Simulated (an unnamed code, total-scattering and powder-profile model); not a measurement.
**One structure, several PDFs: ZnFe2As2**

Space group I4/mmm (no. 139), a = 3.9664 Å, c = 9.1794 Å.

| site | atom | x | y | z |
| --- | --- | --- | --- | --- |
| 4e | As | 1/2 | 1/2 | 0.1303 |
| 2a | Zn | 0 | 0 | 0 |
| 4d | Fe | 0 | 1/2 | 1/4 |

A made-up structure: cell and coordinates come from a PBEsol relaxation of a made-up starting structure.

Simulated PDF in the usual small-box form: Gaussian pair peaks weighted by bi bj/⟨b⟩² (atomic numbers for X-rays), the baseline −4πρ₀r, resolution damping and a Fourier cut at Qmax. Base settings: X-ray weights (bi = Z), Uiso As 0.0099, Zn 0.0078, Fe 0.0092 Å², Qmax 30 Å⁻¹, Qdamp 0.06 Å⁻¹, Qbroad 0.017 Å⁻¹, δ₂ 1 Å², r up to 10.0 Å.

Maxima of clear prominence from the shortest distance on (24 at most), r in Å (G in Å⁻²): 2.28 (2.9), 3.03 (4.3), 3.50 (-0.9), 3.98 (1.8), 4.58 (1.6), 5.42 (1.8), 6.38 (1.3), 7.20 (1.5), 7.84 (2.4), 8.25 (1.5), 9.15 (0.3).

Change: the As site 1 moved by 0.0731 Å.

Maxima: 2.23 (2.6), 3.05 (4.2), 4.01 (1.4), 4.58 (1.2), 5.40 (1.1), 6.41 (1.9), 7.16 (2.1), 7.80 (2.2), 8.22 (1.7), 9.12 (-0.4). Against the base, the maximum nearest 2.28 Å goes from 2.9 to 2.6 Å⁻² (shells may merge or split there), the r.m.s. of G beyond 7.0 Å goes from 1.55 to 1.66 and the largest change of G is -1.1 Å⁻², at 2.4 Å. Distances to the moved atoms change, so their peaks shift or split.

Measured cost: 3.2 min on 4 threads of Arm Neoverse V2, shared host (unnamed code, cell relaxation, PBEsol, spin-polarised, ZnFe2As2, 5 atoms, k-mesh 11×11×11, cutoff 420 eV).

[A formula made up here can match a known compound.]
